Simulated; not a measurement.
# Stack of 1T-MgBr2 under 1T-ZnBr2, upper layer turned by 180° in a perpendicular field

Aim: how the stack of 1T-MgBr2 under 1T-ZnBr2, upper layer turned by 180° screens a field along its normal, and what the field does to its bands. A positive field points along +c.

Program: an electronic-structure code. Level of theory: plane-wave DFT, PBE-D3(BJ), built-in PAW. Results are calculated unless marked as measured.

### Step 1. The starting structure

The cell holds 6 atoms: 4 Br, 1 Mg and 1 Zn. Its edges and angles: a = 3.597 Å, b = 3.597 Å, c = 48.003 Å, α = 90.0°, β = 90.0°, γ = 120.0°. Regions: layer 1: 1T-MgBr2, 3 atoms (2 Br and 1 Mg); layer 2: 1T-ZnBr2, 3 atoms (2 Br and 1 Zn). Vacuum lies along c.

### Step 2. Relaxing the slab

The starting cell is a guess, so the in-plane lattice and the atoms are relaxed first, with the slab cut off from its images along the normal.

input.yaml reads:

```yaml
crystal:
  lattice:
    - [3.597297, 0.0, 0.0]
    - [-1.7986485, 3.115350587, 0.0]
    - [0.0, 0.0, 48.0028451356]
  atoms:
    - { symbol: Br, position: [0.6666666667, 0.3333333333, 0.4114339461] }
    - { symbol: Mg, position: [0.0, 0.0, 0.4372262961] }
    - { symbol: Br, position: [0.3333333333, 0.6666666667, 0.4630186461] }
    - { symbol: Br, position: [0.6666666667, 0.3333333333, 0.5296813614] }
    - { symbol: Zn, position: [0.3333333333, 0.6666666667, 0.5591237076] }
    - { symbol: Br, position: [0.0, 0.0, 0.5885660539] }
  periodic: [true, true, false]
kpoints:
  mp_grid: { grid: [12, 12, 1] }
hamiltonian:
  xc: pbe
  dispersion: d3bj
scf:
  occupations: { method: fermi_dirac, width: 0.05 }
  convergence: { dr2_threshold: 1.0e-09 }
relax:
  f_tol: 0.004
  max_steps: 90
  cell: {}
output:
  write_potential: true
  write_density: true
  volumetric_format: npy
```

Launch:

```console
> dft run input.yaml --threads 4 --pin off --max-ram 6144MiB --backend cpu --events-out ev --progress --plain --runs-dir out
```

Numbers of over 12 decimals in the logs are rounded to 6 here.

Output:

```text
Warning: relax.cell: scf.convergence.dr2_threshold = 1e-9 eV is looser than the 1.7525653557e-10 eV advised for a relaxation that steers and ends on the stress (1e-10 eV for each atom of the cell: 6, times the square of relax.cell.stress_2d_tol = 0.05 N/m over 18.5 Å (the atoms' height at the walk's start and 5 Å past either face), 2.702e-2 GPa, over a crystal's default 0.05). What an SCF threshold leaves in a stress goes as its square root, and in the free energy as the threshold itself, and one threshold admits the most on a small cell: [figures from the program's tests cut] Set scf.convergence.dr2_threshold to 1.7525653557e-10 eV or tighter. [rest of the remark cut]
Engine: dft, x86_64-unknown-linux-gnu
Pseudopotentials: kind: paw
Pseudopotential: Br, paw, valence charge 7, recommended cutoff 420 eV (normal), Br.paw
Pseudopotential: Mg, paw, valence charge 10, recommended cutoff 420 eV (normal), Mg.paw
Pseudopotential: Zn, paw, valence charge 12, recommended cutoff 420 eV (normal), Zn.paw
Functional definition: PBE
  parameter kappa = 0.804
  parameter beta = 0.066725
  exchange = pbe_x(kappa = kappa, mu = beta*pi^2/3)
  correlation = pbe_c(beta = beta)
Crystal: 6 atoms, lattice volume = 537.960 Å³
Basis set: ecut = 420 eV, 10361 PW (Γ), exchange–correlation on 50×50×648 points (8 copies of the dense FFT grid, shifted against one another)
Bands: 31, of which v1, the nominal top of the filled ones, is band 25 counted from 1 (24 counted from 0)
Symmetry: 6 space group operations
Space group: P3m1 (ITA 156), of the structure as read, at distance tolerance 8.1e-5 Å
k-points: 19 of 144 (time reversal used)
Non-local potential: Br, projectors of the file, l = 0: 2, l = 1: 2, l = 2: 2
Non-local potential: Mg, projectors of the file, l = 0: 3, l = 1: 2, l = 2: 1
Non-local potential: Zn, projectors of the file, l = 0: 2, l = 1: 2, l = 2: 3, l = 3: 1
PAW form: soft (Blöchl's): semilocal exchange-correlation on the pseudo side does not see the compensation charge
PAW one-centre angular grid: Br, 110 points (default); XC on 64 Gauss nodes
PAW one-centre angular grid: Mg, 110 points (default); XC on 64 Gauss nodes
PAW one-centre angular grid: Zn, 590 points (default); XC on 64 Gauss nodes
Initial density: superposition of atomic densities (neutral atoms: chi_scale 0, normalization atom), corrected by the library's trained network
Initial wavefunctions: pseudopotential atomic-orbital guess
Functional: x = pbe(κ = 0.804, μ = 0.219515), c = pbe(β = 0.066725)
SCF iter   1: F=—  HF=-16382.432232 eV  |F-HF|=—  |Δ(HF+E_count)|=         —  Δρ=5.67e-4  dr2=5.33e-3  ethr=1.77e-3  ⟨swp⟩=18.6  Hψ=5404  notcnv=0  defer=5
preconditioner: auto → Resta (q_TF=auto, 1.836 Å⁻¹)  ε∞=1.8  [insulator: Δε(μ)=3.665 eV  Ē_g=11.980 eV  σ=0.050 eV  W_gap=1.00  n_scr=28 (ndim 8)  ℏωp=10.4 eV  f_vac=0.742  D(μ)=0.00/eV (n_scr^D=0)  ε∞_Penn≈1.8  vacuum switching on, ρ_ref=1.0e-2 e/Å³]
SCF iter   2: F=—  HF=-16382.433972 eV  |F-HF|=—  |Δ(HF+E_count)|=   1.74e-3  Δρ=3.25e-4  dr2=8.64e-4  ethr=1.07e-5  ⟨swp⟩=3.5  Hψ=1793  notcnv=0  defer=33
SCF iter   3: F=—  HF=-16382.434065 eV  |F-HF|=—  |Δ(HF+E_count)|=   9.28e-5  Δρ=1.51e-4  dr2=1.78e-4  ethr=1.73e-6  ⟨swp⟩=2.6  Hψ=1069  notcnv=0  defer=33
SCF iter   4: F=—  HF=-16382.434171 eV  |F-HF|=—  |Δ(HF+E_count)|=   1.06e-4  Δρ=5.51e-5  dr2=1.66e-5  ethr=3.56e-7  ⟨swp⟩=3.1  Hψ=1261  notcnv=0  defer=33
SCF iter   5: F=—  HF=-16382.434170 eV  |F-HF|=—  |Δ(HF+E_count)|=   1.36e-6  Δρ=2.90e-5  dr2=4.97e-6  ethr=3.32e-8  ⟨swp⟩=2.7  Hψ=1061  notcnv=0  defer=33
SCF iter   6: F=—  HF=-16382.434173 eV  |F-HF|=—  |Δ(HF+E_count)|=   2.51e-6  Δρ=6.90e-6  dr2=2.86e-7  ethr=9.93e-9  ⟨swp⟩=2.5  Hψ=1047  notcnv=0  defer=33
SCF iter   7: F=—  HF=-16382.434293 eV  |F-HF|=—  |Δ(HF+E_count)|=   1.20e-4  Δρ=2.44e-6  dr2=5.13e-8  ethr=5.72e-10  ⟨swp⟩=2.9  Hψ=1182  notcnv=0  defer=33
SCF iter   8: F=—  HF=-16382.434293 eV  |F-HF|=—  |Δ(HF+E_count)|=   2.10e-8  Δρ=8.42e-7  dr2=5.82e-9  ethr=1.03e-10  ⟨swp⟩=2.4  Hψ=1027  notcnv=0  defer=33
SCF iter   9: F=—  HF=-16382.434293 eV  |F-HF|=—  |Δ(HF+E_count)|=   5.32e-9  Δρ=3.73e-7  dr2=1.45e-9  ethr=2.00e-12  ⟨swp⟩=12.4  Hψ=5281  notcnv=0
SCF iter  10: F=-16382.434293 eV  HF=-16382.434293 eV  |F-HF|=1.64e-11  |Δ(HF+E_count)|=  7.51e-10  Δρ=1.18e-7  dr2=7.01e-11  ethr=2.00e-12  ⟨swp⟩=9.7  Hψ=4084  notcnv=0
SCF 1 converged in 10 iterations: F = -16382.434293 eV  dr2 = 7.01e-11
  greatest PAW one-centre occupation: 1.000 electrons in one spin orbital (limit 2), on the Mg atom at site 1 (counted from 0), in its partial waves of l = 0
relax step   1: F+E_penalty+E_count = -16382.43429272 eV  Δ(F+E_penalty+E_count) = +0.000e0 eV  max|allowed force component| = 3.395e0 eV/Å  Δτ_max = 0.0000 Å  P = +16.653 N/m  Ω = 537.960 Å³  fix = [c, alpha, beta]  reactions: c +0.000 N/m  (10 SCF iters, accepted)
Crystal: 6 atoms, lattice volume = 548.022 Å³
Basis set: ecut = 420 eV, 10565 PW (Γ), exchange–correlation on 50×50×648 points (8 copies of the dense FFT grid, shifted against one another)
Initial density: handed on by an earlier stage of this run
Initial wavefunctions: those handed on with the density
iter 1 solved again at ethr=1.80e-4 eV; its pass at ethr=3.10e-3 eV (dr2=9.02e-2 eV) is discarded
SCF iter   1: F=—  HF=-16383.539433 eV  |F-HF|=—  |Δ(HF+E_count)|=         —  Δρ=2.75e-3  dr2=9.02e-2  ethr=1.80e-4  ⟨swp⟩=3.8  Hψ=4599  notcnv=0  defer=1
preconditioner: auto → Resta (q_TF=auto, 1.831 Å⁻¹)  ε∞=1.8  [insulator: Δε(μ)=3.511 eV  Ē_g=11.696 eV  σ=0.050 eV  W_gap=1.00  n_scr=26 (ndim 8)  ℏωp=10.3 eV  f_vac=0.737  D(μ)=0.00/eV (n_scr^D=0)  ε∞_Penn≈1.8  vacuum switching on, ρ_ref=9.9e-3 e/Å³]
SCF iter   2: F=—  HF=-16383.515274 eV  |F-HF|=—  |Δ(HF+E_count)|=   2.42e-2  Δρ=1.14e-3  dr2=6.50e-3  ethr=1.80e-4  ⟨swp⟩=4.2  Hψ=1157  notcnv=0  defer=1
SCF iter   3: F=—  HF=-16383.514304 eV  |F-HF|=—  |Δ(HF+E_count)|=   9.70e-4  Δρ=5.20e-4  dr2=1.39e-3  ethr=1.30e-5  ⟨swp⟩=2.2  Hψ=999  notcnv=0  defer=1
SCF iter   4: F=—  HF=-16383.514432 eV  |F-HF|=—  |Δ(HF+E_count)|=   1.28e-4  Δρ=1.79e-4  dr2=9.52e-4  ethr=2.78e-6  ⟨swp⟩=3.1  Hψ=1117  notcnv=0  defer=1
SCF iter   5: F=—  HF=-16383.514273 eV  |F-HF|=—  |Δ(HF+E_count)|=   1.59e-4  Δρ=5.37e-5  dr2=1.97e-5  ethr=1.90e-6  ⟨swp⟩=2.7  Hψ=982  notcnv=0  defer=2
SCF iter   6: F=—  HF=-16383.514277 eV  |F-HF|=—  |Δ(HF+E_count)|=   4.04e-6  Δρ=2.04e-5  dr2=2.17e-6  ethr=3.94e-8  ⟨swp⟩=2.8  Hψ=1288  notcnv=0  defer=3
SCF iter   7: F=—  HF=-16383.514393 eV  |F-HF|=—  |Δ(HF+E_count)|=   1.16e-4  Δρ=7.35e-6  dr2=2.46e-7  ethr=4.34e-9  ⟨swp⟩=2.8  Hψ=1095  notcnv=0  defer=3
[...]
SCF 3 converged in 10 iterations: F = -16383.809293 eV  dr2 = 3.85e-10
relax step   3: F+E_penalty+E_count = -16383.80929317 eV  Δ(F+E_penalty+E_count) = -2.949e-1 eV  max|allowed force component| = 3.403e-1 eV/Å  Δτ_max = 0.1940 Å  P = +3.295 N/m  Ω = 571.233 Å³  energy of the carried Pulay correction = -1.913e-3 eV  fix = [c, alpha, beta]  reactions: c +0.000 N/m  (10 SCF iters, accepted)
[...]
relax step   4: F+E_penalty+E_count = -16383.86790834 eV  Δ(F+E_penalty+E_count) = -5.862e-2 eV  max|allowed force component| = 9.216e-2 eV/Å  Δτ_max = 0.0581 Å  P = +0.211 N/m  Ω = 595.212 Å³  energy of the carried Pulay correction = -3.222e-3 eV  fix = [c, alpha, beta]  reactions: c +0.000 N/m  (10 SCF iters, accepted)
[...]
relax step   5: F+E_penalty+E_count = -16383.86996246 eV  Δ(F+E_penalty+E_count) = -2.054e-3 eV  max|allowed force component| = 4.354e-2 eV/Å  Δτ_max = 0.0619 Å  P = -0.075 N/m  Ω = 594.049 Å³  energy of the carried Pulay correction = -3.159e-3 eV  fix = [c, alpha, beta]  reactions: c -0.000 N/m  (9 SCF iters, accepted)
[...]
relax step   6: F+E_penalty+E_count = -16383.87037689 eV  Δ(F+E_penalty+E_count) = -4.144e-4 eV  max|allowed force component| = 3.142e-3 eV/Å  Δτ_max = 0.0117 Å  P = +0.006 N/m  Ω = 594.535 Å³  energy of the carried Pulay correction = -3.185e-3 eV  fix = [c, alpha, beta]  reactions: c +0.000 N/m  (7 SCF iters, accepted)
Basis set: ecut = 420 eV, 11669 PW (Γ), exchange–correlation on 54×54×648 points (8 copies of the dense FFT grid, shifted against one another)
Initial wavefunctions: pseudopotential atomic-orbital guess (no wavefunctions were taken with the density)
iter 1 solved again at ethr=7.50e-6 eV; its pass at ethr=3.10e-3 eV (dr2=3.75e-3 eV) is discarded
SCF iter   1: F=—  HF=-16383.866272 eV  |F-HF|=—  |Δ(HF+E_count)|=         —  Δρ=2.25e-4  dr2=9.09e-6  ethr=7.50e-6  ⟨swp⟩=4.1  Hψ=6656  notcnv=0
eigensolver tolerance schedule: the retry pair's looser diagonalisation over-reported the residual by 411.14 of it (diagonalisation noise at 294.86 of the residual, at the tolerance the schedule requests for it); recorded, not acted on — ethr = c·dr2/N_el stays at c = 1.0e-1
preconditioner: auto → Resta (q_TF=auto, 1.806 Å⁻¹)  ε∞=1.8  [insulator: Δε(μ)=3.506 eV  Ē_g=11.233 eV  σ=0.050 eV  W_gap=1.00  n_scr=26 (ndim 8)  ℏωp=9.9 eV  f_vac=0.728  D(μ)=0.00/eV (n_scr^D=0)  ε∞_Penn≈1.8  vacuum switching on, ρ_ref=9.2e-3 e/Å³]
SCF iter   2: F=—  HF=-16383.870698 eV  |F-HF|=—  |Δ(HF+E_count)|=   4.43e-3  Δρ=1.23e-4  dr2=1.02e-5  ethr=1.82e-8  ⟨swp⟩=4.1  Hψ=1747  notcnv=0
SCF iter   3: F=—  HF=-16383.872215 eV  |F-HF|=—  |Δ(HF+E_count)|=   1.52e-3  Δρ=4.61e-5  dr2=7.02e-7  ethr=1.82e-8  ⟨swp⟩=2.1  Hψ=955  notcnv=0
SCF iter   4: F=—  HF=-16383.872771 eV  |F-HF|=—  |Δ(HF+E_count)|=   5.56e-4  Δρ=3.40e-6  dr2=1.01e-8  ethr=1.40e-9  ⟨swp⟩=3.0  Hψ=1275  notcnv=0
SCF iter   5: F=—  HF=-16383.872776 eV  |F-HF|=—  |Δ(HF+E_count)|=   5.42e-6  Δρ=1.25e-6  dr2=1.54e-9  ethr=2.02e-11  ⟨swp⟩=3.3  Hψ=1412  notcnv=0
SCF iter   6: F=—  HF=-16383.872778 eV  |F-HF|=—  |Δ(HF+E_count)|=   1.46e-6  Δρ=3.30e-7  dr2=1.07e-9  ethr=2.00e-12  ⟨swp⟩=19.9  Hψ=5561  notcnv=0
SCF iter   7: F=-16383.872778 eV  HF=-16383.872778 eV  |F-HF|=1.19e-7  |Δ(HF+E_count)|=   1.32e-7  Δρ=1.82e-7  dr2=1.53e-10  ethr=2.00e-12  ⟨swp⟩=10.9  Hψ=3923  notcnv=0
SCF 7 converged in 7 iterations: F = -16383.872778 eV  dr2 = 1.53e-10
relax step   7: F+E_penalty+E_count = -16383.87277804 eV  Δ(F+E_penalty+E_count) = -2.401e-3 eV  max|allowed force component| = 2.972e-3 eV/Å  Δτ_max = 0.0000 Å  P = -0.009 N/m  Ω = 594.535 Å³  fix = [c, alpha, beta]  reactions: c -0.000 N/m  stress off target by 8.61e-3 N/m on what of the cell is left free  SCF on the basis re-selected at this cell (its energy is not comparable with the rows above)  (7 SCF iters)
basis re-selected at this cell: Δ(F+E_penalty+E_count) = -2.401e-3 eV, ΔP = -0.014 N/m vs the last step (what re-selecting the basis moved, of the pressure what is left beyond the Pulay correction that the steps carried, after the strain that the cell walked since its last selection, with what the two solves' SCF thresholds leave and, on support functions, any second-order correction that the steps lacked; it is no measure of the basis error at this ecutwfc). The dense FFT grid was sized anew with the basis: this SCF ran on 27×27×324 points, the steps before it on 25×25×324, so part of this shift can come from that change (see relax.cell in the input reference). [rest of the remark cut]
WARN: The input density's exchange-correlation potential varies sharply where the density is thin. Do not read a vacuum level from v_tot or v_xc, or from such a field of the output density. On a cell that repeats whose density bears no net charge and no dipole along the vacuum's axis use v_es (v_loc + v_h of the components); under efield.dipole_correction with no amplitude use v_es + v_field, which holds any external [...]
SCF converged after 7 iterations
Free energy (F): -16383.872778 eV
Harris-Foulkes:  -16383.872778 eV  (|F-HF|=1.19e-7)
Internal energy: -16383.872778 eV  (E = F + TS)
E sigma→0 (E₀):  -16383.872778 eV
Fermi energy:    -5.271781 eV
--- Per-component energies (eV) ---
  E_band       = -949.683646
  E_kinetic    = 741.221174
  E_local      = -153282.301874  (includes V_loc(G=0)·N_el)
  E_nonlocal   = 995.499357
  E_hartree    = 75789.346804
  E_xc         = -1223.171471
  E_vxc        = -502.467161  (∫ρ·V_xc dr)
  E_paw        = -11112.127585  (= ΣΔE_a)
  E_vpaw       = -480.329755  (= ΣTr[D̂ρ^β])
  E_aug_tail   = -0.000369  (compensation charges beyond the density's cutoff)
  E_ewald      = 71709.056209
  E_disp       = -1.395023  (pairwise vdW)
  E_smearing   = -0.000000  (= −TS)
  E_closure    = 0.000000  (closes the sum)
  Σ components = -16383.872778   (vs F -16383.872778, Δ=0.00e0)
--- Forces (eV/Å), atoms counted from 1 ---
  atom   1  Br     0.00000000     0.00000000    -0.00024293
  atom   2  Mg    -0.00000000     0.00000000    -0.00143902
  atom   3  Br     0.00000000    -0.00000000     0.00297164
  atom   4  Br     0.00000000    -0.00000000    -0.00177220
  atom   5  Zn    -0.00000000     0.00000000     0.00008784
  atom   6  Br     0.00000000     0.00000000     0.00039543
  max |Σ_I F_I| component: 7.65e-7 eV/Å
--- 2D stress c σ (N/m, compression-positive) ---
       -0.008613       0.000000       0.000000
        0.000000      -0.008613       0.000000
        0.000000       0.000000      -0.000000
  P = ½ c Tr σ = -0.0086 N/m
--- Band table (eV; the first three rows and the last of 19) ---
  k-point 0: bands = [... 21 lower, -7.2757, -7.2757, -7.0906, -7.0906, -3.4642, -2.2045, -1.5070 (-1.5070°), -1.1419 (-1.1419°), ... 2 higher]
  k-point 1: bands = [... 21 lower, -7.4309, -7.3045, -7.2767, -7.0637, -3.1998, -1.9508, -1.1870 (-1.1870°), -0.8424 (-0.8424°), ... 2 higher]
  k-point 2: bands = [... 21 lower, -7.7513, -7.4251, -7.3878, -7.0649, -2.7685, -1.4389 (-1.4389°), -0.7289 (-0.7289°), -0.3317 (-0.3317°), ... 2 higher]
  k-point 18: bands = [... 21 lower, -8.0755, -8.0444, -7.5999, -7.5717, -2.7280, -0.9684, 0.4292, 0.6690, ... 2 higher]
  ° read free of the cell's end (the report's vacuum.weakly_bound_levels)
--- Relaxed structure (6 steps of the walk, 6 accepted, 1 SCFs on fresh bases) ---
  F+E_penalty+E_count = -16383.87277804 eV   max|allowed force component| = 2.972e-3 eV/Å   (the final SCF, on the basis selected at the relaxed cell)
  cell:  # Å, volume = 594.5349 Å³
    - [3.781725, 0.0, 0]
    - [-1.890862, 3.275070, 0]
    - [0, 0, 48.0028451356]
  atoms:
    - { symbol: Br, position: [0.666667, 0.333333, 0.400876] }
    - { symbol: Mg, position: [-4.405480048766456e-18, 0, 0.432766] }
    - { symbol: Br, position: [0.333333, 0.666667, 0.464558] }
    - { symbol: Br, position: [0.666667, 0.333333, 0.532886] }
    - { symbol: Zn, position: [0.333333, 0.666667, 0.563583] }
    - { symbol: Br, position: [5.742611256277892e-18, 0, 0.594380] }
```

Elapsed: 3 min, on 4 threads of Intel Xeon at 2.50GHz (Skylake/Cascade Lake), shared host; peak memory 1.1 GiB; 9.3 min of CPU time.

The steps of the relaxation:

```
step  energy less that of the first step (eV)  largest force component (eV/Å)  volume (Å³)
   1                                   0.0000                          3.3952       537.96
   2                                  -1.0801                          1.1742       548.02
   3                                  -1.3750                          0.3403       571.23
   4                                  -1.4336                          0.0922       595.21
   5                                  -1.4357                          0.0435       594.05
   6                                  -1.4361                          0.0031       594.54
  7*                                  -1.4385                          0.0030       594.54
```

Relaxation steps marked * repeat the geometry before them on a plane-wave basis chosen anew for their cell, so energy and pressure can jump there.

The run keeps the 6 symmetry operations that it works with, so distortions that break them were not tested.

| cell as run | before | after | change |
| --- | --- | --- | --- |
| a (Å) | 3.597 | 3.782 | +5.1 % |
| b (Å) | 3.597 | 3.782 | +5.1 % |

The atoms that moved most (Å, along periodic axes as changes of fractional coordinates times the final cell, across vacuum about the mean position):

```csv
atom,dx,dy,dz,length
Br1,0.000,0.000,-0.507,0.507
Br6,0.000,0.000,0.279,0.279
Mg2,0.000,0.000,-0.214,0.214
Zn5,0.000,0.000,0.214,0.214
Br4,0.000,0.000,0.154,0.154
Br3,0.000,0.000,0.074,0.074
```

The relaxed structure:

```xyz
6
Lattice="3.7817 0.0000 0.0000 -1.8909 3.2751 0.0000 0.0000 0.0000 48.0028" Properties=species:S:1:pos:R:3
Br    1.8909    1.0917   19.2432
Mg    0.0000    0.0000   20.7740
Br    0.0000    2.1834   22.3001
Br    1.8909    1.0917   25.5801
Zn    0.0000    2.1834   27.0536
Br    0.0000    0.0000   28.5319
```

This step gave:

* gap on the k-mesh: 3.506 eV

The lattice constant a goes from 3.597 to 3.782 Å.

(Part 1 of 2 ends here.)

[Logs are printed without paths, hosts, clocks, repeated set-up lines and the standing remarks that a program may print on its own settings, such as how far it seeks lower states.]

[Hosts, paths, dates, database ids (printed as entryN), source tags and the programs' standing remarks are cut or masked in the printed files.]

[Maps of the electrostatic potential energy from the program leave out the sawtooth potential of an applied field or a dipole correction, so their vacuum need not be flat; planar profiles and work functions include it.]
